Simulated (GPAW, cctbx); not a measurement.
## By hand: from a DFT structure factor to an extinction distance in BaLiF3

BaLiF3, Pm-3m (no. 221), a = 4.0297 Å, b = 4.0297 Å, c = 4.0297 Å, α = 90.00°, β = 90.00°, γ = 90.00°.

```
atom  mult.    x    y    z
 Ba1      1    0    0    0
  F1      3    0  1/2  1/2
 Li1      1  1/2  1/2  1/2
```

The structure was built from the perovskite structure type, with a starting volume within about 10 % of a database entry's, and then relaxed; it need not be the stable form.

A DFT run (GPAW, PBE, 550 eV, 5×5×5 k-points, Fermi–Dirac width 0.05 eV) gives the static X-ray structure factor of 010 as 39.307 e for the conventional cell; superposed free atoms give 39.611 e. **Problem.** Find the Fourier component V of the crystal potential and the two-beam extinction distance at 200 kV in both cases.

## Step 1: Geometry

The cell volume is Ω = 65.43 Å³ and d(010) = 4.0297 Å, so g = 1/d = 0.2482 Å⁻¹.

## Step 2: The nuclei

Electrons feel nuclei as well as electrons, so the nuclear charges are summed with the same phases.

Phase sums Σ exp(2πi h·x), turned so that the total is real and positive: Ba +1.000, F -1.000, Li -1.000. Then F_Z = 56 × (+1.000) + 9 × (-1.000) + 3 × (-1.000) = 44.00 e. The electron term has the same sign for this reflection.

## Step 3: Mott–Bethe

Poisson's equation, term by term, gives V = (e/4πε₀)(F_Z − F)/(πΩg²), with e/4πε₀ = 14.3996 V Å.

The prefactor is 14.3996 × 4.0297²/(π × 65.43) = 1.13747 V per electron. Free atoms: (44.00 − 39.611) × 1.13747 = 4.992 V. Crystal: (44.00 − 39.307) × 1.13747 = 5.338 V. F changes by -0.77 % and V by +6.9 %: the same 0.30 e is measured against F_Z − F = 4.4 e in place of F = 39.6 e.

## Step 4: Extinction distance

In the two-beam case ξ = 1/(λU) with U = 2γm₀eV/h², that is ξ = 150.41 V Å²/(γλV).

At 200 kV, λ = 0.02508 Å and γ = 1.3914. Free atoms: ξ = 863 Å. Crystal: ξ = 807 Å. The thickness fringes go as sin²(πt/ξ), so the two patterns slip by a quarter of a period when t|1/ξ₁ − 1/ξ₀| = 1/4, at t ≈ 312 nm. Thermal motion, absorption and many-beam coupling, left out here, change a real pattern.

## Step 5: Answer

V(010) is 5.34 V against 4.99 V, and ξ is 807 against 863 Å. Limits: static atoms, two beams.

What the underlying runs cost (BaLiF3), on shared hosts:

| program | run | level | atoms | k-mesh | cutoff | hardware | wall time |
| --- | --- | --- | --- | --- | --- | --- | --- |
| GPAW | relaxation | PBE | 5 | 4×4×4 | 900 eV | 4 MPI ranks of Intel Xeon Platinum 8559C (Emerald Rapids) | 19 s |
| GPAW | SCF and density | PBE | 5 | 5×5×5 | 550 eV | 4 MPI ranks of Intel Xeon Platinum 8559C (Emerald Rapids) | 6.1 s |
| cctbx | structure factors | – | – | – | – | 1 thread of Intel Xeon Platinum 8559C (Emerald Rapids) | 0.2 s |

Each time is that of one step. Some steps read the files of earlier runs, which need not all be listed here.

[Outputs are excerpts: Python notices, other lines and further rows are left out; steps that failed or that the build refused (PBEsol, TPSS) are not shown.]

[Logs are printed without paths, hosts, clocks, repeated set-up lines and the standing remarks that a program may print on its own settings, such as how far it seeks lower states.]
